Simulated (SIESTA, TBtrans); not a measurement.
# Transport through butadienedithiolate between adatoms on two Al(111) faces, 3 x 3 cell, part 2 of 2

Which level of theory is enough for the transmission of butadienedithiolate between adatoms on two Al(111) faces, 3 x 3 cell? The current runs along the third cell vector; the first and last atoms are layers of the leads.

SIESTA 5.4.2 and TBtrans 5.4.2; PBE, numerical atomic orbitals (DZP), PseudoDojo norm-conserving files converted to PSML; other levels are named step by step (the session's first sound run).

So far. Step 2 (The electrode): SIESTA lists orbital radii in bohr. The longest on the lead's atoms, 7.97 bohr, is 4.22 Å, so two such orbitals overlap up to 8.43 Å; the nearest atoms of layers two apart are 9.47 Å apart. The projectors of the pseudopotentials let the Hamiltonian reach a little farther than the overlap. Step 3 (Self-consistent junction, 0 V, case PBE, DZP): This run is periodic; the leads' self-energies come in only at the next step.

**4. T(E) at 0 V, case PBE, DZP**

This step: PBE, numerical atomic orbitals (DZP), PseudoDojo norm-conserving files converted to PSML; Hamiltonian of the periodic cell between leads' self-energies (TBtrans 5.4.2).

With the Hamiltonian fixed, the transmission follows on an energy grid along the real axis; no further self-consistency is needed.

Input file TBT.fdf:

```
TS.Voltage 0 eV
TBT.HS DEV.TSHS
%block TBT.k
  4 0 0 0.0
  0 4 0 0.0
  0 0 1 0.0
%endblock TBT.k
%block TBT.Contour.line
  from -1.02 eV to 1.02 eV
  delta 0.04 eV
  method mid-rule
%endblock TBT.Contour.line
TBT.T.Bulk true
TBT.DOS.Gf true
TBT.T.Eig 3
TBT.Elecs.Eta 0.0001 eV
%include DEV.fdf
```

Command:

```console
$ OMP_NUM_THREADS=1 mpirun -n 4 tbtrans TBT.fdf > dzp.tbt0.out
```

What it wrote:

```text
[set-up: chosen lines alone; mixer, timer, moment and ruler lines and repeats of a warning are left out throughout]
                           *  WELCOME TO TBtrans  *
reinit: Reading from file TBT.fdf
reinit: System Label: DEV
tbt: Number of transport k-points = 10
tbt: Electronic temperature (reference)             =  300.0000 K
tbt: No applied bias
tbt:           >> Electrodes <<
tbt: >> Left
tbt:   Chemical shift                               =    0.000000 eV
tbt:   Electronic temperature                       =  300.000000 K
tbt:   Electrode self-energy imaginary Eta          =  0.1000E-03 eV
tbt: >> Right
tbt:   Chemical shift                               =    0.000000 eV
tbt:   Electronic temperature                       =  300.000000 K
tbt:   Electrode self-energy imaginary Eta          =  0.1000E-03 eV
ts:              >> TBtrans contour <<
 Left principal cell is extending out with 3456 elements:
    Atom 19 connects with atom 2
    Orbital 245 connects with orbital 24
    Hamiltonian value: |H(245,17574)|@R=2 =  0.108E-06 eV
    Overlap          :  S(245,17574)|@R=2 =   0.00
 Right principal cell is extending out with 3456 elements:
    Atom 2 connects with atom 19
    Orbital 24 connects with orbital 245
    Hamiltonian value: |H(24,26570)|@R=-2 =  0.108E-06 eV
    Overlap          :  S(24,26570)|@R=-2 =   0.00
Region (30): [A]-device
  [ 28 -- 57 ]
  [ 1 -- 27 ]
  [ 28 -- 33 ]
  [ 58 -- 84 ]
  [ 38 -- 57 ]
Region (3): [TRI] device region
tbt: [memory] sum of electrode and sparse: 61.048 MB
tbt: Estimated file size of DEV.TBT.nc: 2.086 MB
[...]
Currents (ensure entire Fermi function window):
Left -> Right, V [V] / I [A]:  0.00000     V /  0.00000     A
Left -> Right, V [V] / P [W]:  0.00000     V /  0.00000     W
```

Run time: 10 min. Hardware: 4 MPI ranks of Arm Neoverse V1, shared host; peak memory 0.54 GiB.

This step gave:

```
transmission at the Fermi level : 0.06270
open channels of the lead       : 12.06
conductance                     : 0.06965 G₀
```

One spin. The transmission by energy, zero at the Fermi level:

```tsv
energy (eV)	transmission
-1.000	0.558
-0.960	0.714
-0.880	0.966
-0.840	0.975
-0.800	0.877
-0.720	0.592
-0.680	0.490
-0.640	0.410
-0.560	0.275
-0.520	0.228
-0.440	0.203
-0.400	0.143
-0.360	0.111
-0.280	0.0856
-0.240	0.0799
-0.200	0.0770
-0.120	0.0870
-0.080	0.104
-0.040	0.0728
0.000	0.0627
0.040	0.0705
0.080	0.0590
0.120	0.0559
0.200	0.0585
0.240	0.0609
0.280	0.0641
0.360	0.0649
0.400	0.0539
0.440	0.0509
0.520	0.0482
0.560	0.0511
0.640	0.0531
0.680	0.0525
0.720	0.0510
0.800	0.0503
0.840	0.0489
0.880	0.0473
0.960	0.0519
1.000	0.0545
```

At the mean Fermi level; k in fractions of b1, b2. Transmission by k:

```tsv
k1	k2	weight	t
-0.25	5.68e-18	0.125	0.03706
0	0	0.0625	0.1821
0.5	-1.14e-17	0.0625	0.03308
-0.25	0.25	0.125	0.09944
0	0.25	0.125	0.03706
0.25	0.25	0.125	0.03377
0.5	0.25	0.125	0.0754
-0.25	0.5	0.125	0.0754
0	0.5	0.0625	0.03308
0.5	0.5	0.0625	0.03858
```

One spin. Open channels of the lead against energy, zero at the Fermi level:

```tsv
energy (eV)	open channels of the lead
-1.000	11.3
-0.960	11.3
-0.880	12.1
-0.840	12.1
-0.800	12.1
-0.720	11.3
-0.680	11.3
-0.640	11.3
-0.560	11.7
-0.520	10.9
-0.440	10.9
-0.400	10.9
-0.360	10.9
-0.280	10.9
-0.240	11.7
-0.200	12.4
-0.120	11.7
-0.080	11.7
-0.040	12.1
0.000	12.1
0.040	12.1
0.080	12.1
0.120	11.3
0.200	11.7
0.240	12.4
0.280	12.4
0.360	12.1
0.400	12.1
0.440	12.1
0.520	12.4
0.560	12.4
0.640	12.4
0.680	12.4
0.720	12.4
0.800	13.9
0.840	13.9
0.880	14.7
0.960	14.7
1.000	15.1
```

Table of eigenchannel transmission by energy, zero at the Fermi level:

```tsv
energy (eV)	channel 1	channel 2	channel 3
-1.000	0.556	0.00148	3.2e-5
-0.920	0.861	0.00160	3.3e-5
-0.800	0.875	0.00173	3.2e-5
-0.720	0.590	0.00172	3.2e-5
-0.600	0.326	0.00163	3.5e-5
-0.520	0.226	0.00172	3.4e-5
-0.440	0.201	0.00189	3.2e-5
-0.320	0.0940	0.00149	3.3e-5
-0.240	0.0782	0.00162	3.9e-5
-0.160	0.0737	0.00193	4.3e-5
-0.040	0.0702	0.00252	4.1e-5
0.000	0.0602	0.00243	4.0e-5
0.040	0.0683	0.00221	4.3e-5
0.160	0.0552	0.00236	5.2e-5
0.240	0.0583	0.00255	5.5e-5
0.320	0.0710	0.00289	5.5e-5
0.440	0.0485	0.00231	4.8e-5
0.520	0.0458	0.00235	5.5e-5
0.600	0.0500	0.00259	5.9e-5
0.720	0.0484	0.00253	6.8e-5
0.800	0.0477	0.00258	6.9e-5
0.920	0.0469	0.00262	6.9e-5
1.000	0.0516	0.00281	6.9e-5
```

The conductance is 0.0696 G0. That is a thermal mean; T at the Fermi level itself gives 0.0627 G0, and T(E) is not smooth near it. The largest eigenchannels at the Fermi level pass 0.060 and 0.0024 (means over the transverse mesh). By hand: With G0 = 2e²/h = 77.48 µS, G = 0.0696 × 77.48 µS = 5.40 µS, a resistance of 185 kΩ a cell.

**5. Self-consistent junction, 0 V, case basis SZP**

This step: PBE, numerical atomic orbitals (SZP), PseudoDojo norm-conserving files converted to PSML; periodic run of the junction (SIESTA 5.4.2).

Changed here: basis SZP. A smaller basis is cheaper as a rule and a larger one more complete; the conductance shows what that is worth. The electrode was run again at this level first.

Input file DEV.fdf:

```
SystemLabel DEV
NumberOfAtoms 84
NumberOfSpecies 4
%block ChemicalSpeciesLabel
  1 13 Al
  2 16 S
  3 6 C
  4 1 H
%endblock ChemicalSpeciesLabel
LatticeConstant 1.0 Ang
%block LatticeVectors
  8.570134 0.000000 0.000000
  4.285067 7.421954 0.000000
  0.000000 0.000000 30.096128
%endblock LatticeVectors
AtomicCoordinatesFormat Ang
%block AtomicCoordinatesAndAtomicSpecies
  0.000000 0.000000 1.166248 1
  1.428356 2.473985 1.166248 1
  2.856711 4.947969 1.166248 1
  2.856711 0.000000 1.166248 1
  4.285067 2.473985 1.166248 1
  5.713423 4.947969 1.166248 1
  5.713423 0.000000 1.166248 1
  7.141778 2.473985 1.166248 1
  8.570134 4.947969 1.166248 1
  1.428356 0.824662 3.498743 1
  2.856711 3.298646 3.498743 1
  4.285067 5.772631 3.498743 1
  4.285067 0.824662 3.498743 1
  5.713423 3.298646 3.498743 1
  7.141778 5.772631 3.498743 1
  7.141778 0.824662 3.498743 1
  8.570134 3.298646 3.498743 1
  9.998490 5.772631 3.498743 1
  2.856711 1.649323 5.831238 1
  4.285067 4.123308 5.831238 1
  5.713423 6.597292 5.831238 1
  5.713423 1.649323 5.831238 1
  7.141778 4.123308 5.831238 1
  8.570134 6.597292 5.831238 1
  8.570134 1.649323 5.831238 1
  9.998490 4.123308 5.831238 1
  11.426846 6.597292 5.831238 1
  4.285067 2.473985 7.930483 1
  3.085481 1.781377 9.639636 2
  3.209374 1.852909 11.363345 3
  5.036721 2.907963 11.424306 4
  2.403448 1.387591 11.923910 4
  4.233790 2.444376 11.993771 3
  4.336350 2.503591 13.437368 3
  6.166697 3.560368 13.507230 4
  3.533417 2.040006 14.006832 4
  5.360768 3.095053 14.067794 3
  5.484660 3.166584 15.791503 2
  4.285067 2.473985 17.500654 1
  1.428356 0.824662 19.599900 1
  2.856711 3.298646 19.599900 1
  4.285067 5.772631 19.599900 1
  4.285067 0.824662 19.599900 1
  5.713423 3.298646 19.599900 1
  7.141778 5.772631 19.599900 1
  7.141778 0.824662 19.599900 1
  8.570134 3.298646 19.599900 1
  9.998490 5.772631 19.599900 1
  2.856711 1.649323 21.932395 1
  4.285067 4.123308 21.932395 1
  5.713423 6.597292 21.932395 1
  5.713423 1.649323 21.932395 1
  7.141778 4.123308 21.932395 1
  8.570134 6.597292 21.932395 1
  8.570134 1.649323 21.932395 1
  9.998490 4.123308 21.932395 1
  11.426846 6.597292 21.932395 1
  0.000000 0.000000 24.264890 1
  1.428356 2.473985 24.264890 1
  2.856711 4.947969 24.264890 1
  2.856711 0.000000 24.264890 1
  4.285067 2.473985 24.264890 1
  5.713423 4.947969 24.264890 1
  5.713423 0.000000 24.264890 1
  7.141778 2.473985 24.264890 1
  8.570134 4.947969 24.264890 1
  1.428356 0.824662 26.597385 1
  2.856711 3.298646 26.597385 1
  4.285067 5.772631 26.597385 1
  4.285067 0.824662 26.597385 1
  5.713423 3.298646 26.597385 1
  7.141778 5.772631 26.597385 1
  7.141778 0.824662 26.597385 1
  8.570134 3.298646 26.597385 1
  9.998490 5.772631 26.597385 1
  2.856711 1.649323 28.929880 1
  4.285067 4.123308 28.929880 1
  5.713423 6.597292 28.929880 1
  5.713423 1.649323 28.929880 1
  7.141778 4.123308 28.929880 1
  8.570134 6.597292 28.929880 1
  8.570134 1.649323 28.929880 1
  9.998490 4.123308 28.929880 1
  11.426846 6.597292 28.929880 1
%endblock AtomicCoordinatesAndAtomicSpecies
XC.Functional GGA
XC.Authors PBE
PAO.BasisSize SZP
PAO.EnergyShift 0.01 Ry
PAO.SplitNorm 0.15
Mesh.Cutoff 250 Ry
ElectronicTemperature 300 K
Spin non-polarized
MaxSCFIterations 200
SCF.MustConverge true
SCF.DM.Tolerance 0.0001
SCF.H.Tolerance 0.001 eV
SCF.Mixer.Method Pulay
SCF.Mixer.Weight 0.05
SCF.Mixer.History 10
WriteMullikenPop 1
%block kgrid.MonkhorstPack
  4 0 0 0.0
  0 4 0 0.0
  0 0 2 0.0
%endblock kgrid.MonkhorstPack
%block TS.Elecs
  Left
  Right
%endblock TS.Elecs
%block TS.Elec.Left
  HS ELEC.TSHS
  DM-init bulk
  chemical-potential Left
  semi-inf-direction -A3
  electrode-position 1
  bulk true
  Eta 0.0001 eV
  Out-of-core false
  tbt.Out-of-core false
%endblock TS.Elec.Left
%block TS.Elec.Right
  HS ELEC.TSHS
  DM-init bulk
  chemical-potential Right
  semi-inf-direction +A3
  electrode-position end -1
  bulk true
  Eta 0.0001 eV
  Out-of-core false
  tbt.Out-of-core false
%endblock TS.Elec.Right
%block TS.ChemPots
  Left
  Right
%endblock TS.ChemPots
%block TS.ChemPot.Left
  mu V/2
  contour.eq
    begin
      C-Left
      T-Left
    end
%endblock TS.ChemPot.Left
%block TS.Contour.C-Left
  part circle
  from -40.0 eV + V/2 to -10 kT + V/2
  points 25
  method g-legendre
%endblock TS.Contour.C-Left
%block TS.Contour.T-Left
  part tail
  from prev to inf
  points 10
  method g-fermi
%endblock TS.Contour.T-Left
%block TS.ChemPot.Right
  mu -V/2
  contour.eq
    begin
      C-Right
      T-Right
    end
%endblock TS.ChemPot.Right
%block TS.Contour.C-Right
  part circle
  from -40.0 eV - V/2 to -10 kT - V/2
  points 25
  method g-legendre
%endblock TS.Contour.C-Right
%block TS.Contour.T-Right
  part tail
  from prev to inf
  points 10
  method g-fermi
%endblock TS.Contour.T-Right
TS.Elecs.Neglect.Principal true
TS.Contours.Eq.Pole 2.5 eV
%block TS.Contours.nEq
  neq
%endblock TS.Contours.nEq
%block TS.Contour.nEq.neq
  part line
  from -|V|/2 - 5 kT to |V|/2 + 5 kT
  delta 0.02 eV
  method mid-rule
%endblock TS.Contour.nEq.neq
SaveElectrostaticPotential true
DM.UseSaveDM true
SolutionMethod diagon
TS.HS.Save true
```

Command:

```console
$ OMP_NUM_THREADS=1 mpirun -n 4 siesta DEV.fdf > szp.scf0.out
```

What it wrote:

```text
[...]
initatomlists: Number of atoms, orbitals, and projectors:     84   736  1420
siesta: k-grid: Number of k-points = 23
Attempting to read DM from file... Failed...
InitMesh: MESH = 72 x 72 x 288 = 1492992
[...]
iscf     Eharris(eV)        E_KS(eV)     FreeEng(eV)     dDmax    Ef(eV) dHmax(eV)
[...]
scf:   16    -5943.294408    -5943.294408    -5943.349465  0.000022 -4.596076  0.002621
   scf:   17    -5943.294409    -5943.294409    -5943.349468  0.000048 -4.596222  0.002214
   scf:   18    -5943.294407    -5943.294408    -5943.349469  0.000029 -4.596235  0.001452
   scf:   19    -5943.294408    -5943.294408    -5943.349469  0.000031 -4.596322  0.000997
[...]
SCF Convergence by DM+H criterion
max |DM_out - DM_in|         :     0.0000308582
max |H_out - H_in|      (eV) :     0.0009974038
SCF cycle converged after 19 iterations
siesta:         Total =   -5943.294408
siesta:         Fermi =      -4.596322
dhscf: Vacuum level (max, mean) =    0.431763    0.025205 eV
Job completed
```

The job ended after 6.4 min (4 MPI ranks; peak memory 1.9 GiB).

This step gave:

```
free energy  : -5943.3495 eV
Fermi energy : -4.596 eV
orbitals     : 736
lead step    : 0.4232 eV
```

Counted from each run's Fermi level, the end layer's on-site energies lie 0.42 eV from those of the bulk electrode, which is much: features of T(E) can be displaced by as much. The largest force on an atom between the electrode layers is 2.7 eV/Å, so this geometry lies well off its minimum at this level.

**6. T(E) at 0 V, case basis SZP**

This step: PBE, numerical atomic orbitals (SZP), PseudoDojo norm-conserving files converted to PSML; Hamiltonian of the periodic cell between leads' self-energies (TBtrans 5.4.2).

TBT.fdf is that of step 4.

Command:

```console
$ OMP_NUM_THREADS=1 mpirun -n 4 tbtrans TBT.fdf > szp.tbt0.out
```

What it wrote:

```text
[set-up: chosen lines alone; mixer, timer, moment and ruler lines and repeats of a warning are left out throughout]
                           *  WELCOME TO TBtrans  *
reinit: Reading from file TBT.fdf
reinit: System Label: DEV
tbt: Number of transport k-points = 10
tbt: Electronic temperature (reference)             =  300.0000 K
tbt: No applied bias
tbt:           >> Electrodes <<
tbt: >> Left
tbt:   Chemical shift                               =    0.000000 eV
tbt:   Electronic temperature                       =  300.000000 K
[...]
Overlap          :  S(169,12166)|@R=2 =   0.00
 Right principal cell is extending out with 3456 elements:
    Atom 2 connects with atom 19
    Orbital 16 connects with orbital 169
    Hamiltonian value: |H(16,18394)|@R=-2 =  0.108E-06 eV
    Overlap          :  S(16,18394)|@R=-2 =   0.00
Region (30): [A]-device
  [ 28 -- 57 ]
  [ 1 -- 27 ]
  [ 28 -- 33 ]
  [ 58 -- 84 ]
  [ 38 -- 57 ]
Region (3): [TRI] device region
tbt: [memory] sum of electrode and sparse: 35.551 MB
tbt: Estimated file size of DEV.TBT.nc: 1.454 MB
[...]
Currents (ensure entire Fermi function window):
Left -> Right, V [V] / I [A]:  0.00000     V /  0.00000     A
Left -> Right, V [V] / P [W]:  0.00000     V /  0.00000     W
```

It took 3.5 min on 4 MPI ranks; peak memory 0.37 GiB.

This step gave:

| Property | Result |
| --- | --- |
| transmission at the Fermi level | 0.02783 |
| conductance | 0.02825 G₀ |

One spin. Table of transmission by energy, zero at the Fermi level:

```tsv
energy (eV)	transmission
-1.000	0.732
-0.920	0.560
-0.800	0.240
-0.720	0.154
-0.600	0.0815
-0.520	0.0529
-0.440	0.0535
-0.400	0.0844
-0.320	0.0310
-0.240	0.0309
-0.160	0.0289
-0.040	0.0274
0.000	0.0278
0.040	0.0274
0.160	0.0293
0.240	0.0306
0.320	0.0362
0.440	0.0309
0.520	0.0320
0.600	0.0396
0.720	0.0523
0.800	0.0634
0.920	0.0928
1.000	0.124
```

The conductance is 0.0282 G0, 0.41 times that of the case PBE, DZP. The largest eigenchannels at the Fermi level pass 0.027 and 8.9e-4 (means over the transverse mesh).

**7. The ladder of levels**

This step: transmission of one junction over levels of basis, functional and code, with cost (SIESTA post-processed).

The levels are set side by side. They share one geometry, unless a row names other leads, so they differ by the settings that each row names.

Times from shared hosts. Ladder, by row:

```tsv
level	program	T at E_F, sum over listed spins	conductance (G0)	r.m.s. of T(E) from the first row	core-minutes, all zero-bias steps
PBE, DZP	TBtrans	0.0627	0.06965	0	102.4
basis SZP	TBtrans	0.02782	0.02825	0.2088	41.93
```

1e-10 stands for smaller values and for energies where a level's lead has no channel. Transmission against energy, zero at the Fermi level:

```tsv
energy (eV)	PBE, DZP	basis SZP
-1.000	0.558	0.732
-0.920	0.863	0.560
-0.880	0.966	0.417
-0.840	0.975	0.311
-0.800	0.877	0.240
-0.720	0.592	0.154
-0.640	0.410	0.103
-0.600	0.327	0.0815
-0.520	0.228	0.0529
-0.440	0.203	0.0535
-0.360	0.111	0.0348
-0.320	0.0955	0.0310
-0.240	0.0799	0.0309
-0.160	0.0757	0.0289
-0.120	0.0870	0.0313
-0.040	0.0728	0.0274
0.000	0.0627	0.0278
0.040	0.0705	0.0274
0.120	0.0559	0.0298
0.160	0.0576	0.0293
0.240	0.0609	0.0306
0.320	0.0740	0.0362
0.360	0.0649	0.0346
0.440	0.0509	0.0309
0.520	0.0482	0.0320
0.600	0.0526	0.0396
0.640	0.0531	0.0435
0.720	0.0510	0.0523
0.800	0.0503	0.0634
0.880	0.0473	0.0811
0.920	0.0496	0.0928
1.000	0.0545	0.124
```

**8. What came out**

| Property | Result |
| --- | --- |
| conductance, PBE, DZP | 0.0696 G₀ |
| conductance, basis SZP | 0.0282 G₀ |

In words: The conductance is 0.0696 G0 by PBE, DZP and spans 0.0282 (basis SZP) to 0.0696 G0 (PBE, DZP) over the 2 levels of the ladder counted here; side tests aren't counted. So the choice decides the result. Among rungs that give a conductance the cost spans 42 to 102 core-minutes on shared hosts, where costs within about 30 % count as alike and the number of cycles enters too; no other level comes within 10 % of the conductance by PBE, DZP. The geometry stands as built, unrelaxed; at zero bias the first case bears forces up to 2.0 eV/Å on atoms away from the electrode layers. Semilocal functionals misplace molecular levels, as a rule towards the Fermi level. The lower face lies in the electrode layer itself and is given the bulk Hamiltonian, with no screening layer, which is a rough treatment of that surface. In the case PBE, DZP T(E) doesn't run one way near the Fermi level; it lies from 0.059 to 0.10 within 0.08 eV. The transverse mesh and the energy step were not refined, so the conductance is not shown to be converged. Of the session's 7 records, 1 is not shown: repeated electrode runs and relaxations, cycles of the same form as earlier ones, some side tests of settings, or summaries that rest on unsound runs.

[Logs are printed without paths, hosts, clocks, repeated set-up lines and the standing remarks that a program may print on its own settings, such as how far it seeks lower states.]

[Hosts, paths, dates, database ids (printed as entryN), source tags and the programs' standing remarks are cut or masked in the printed files.]

[The hand estimate by Mott's formula is printed only where it lies within 25 % of the full integral.]
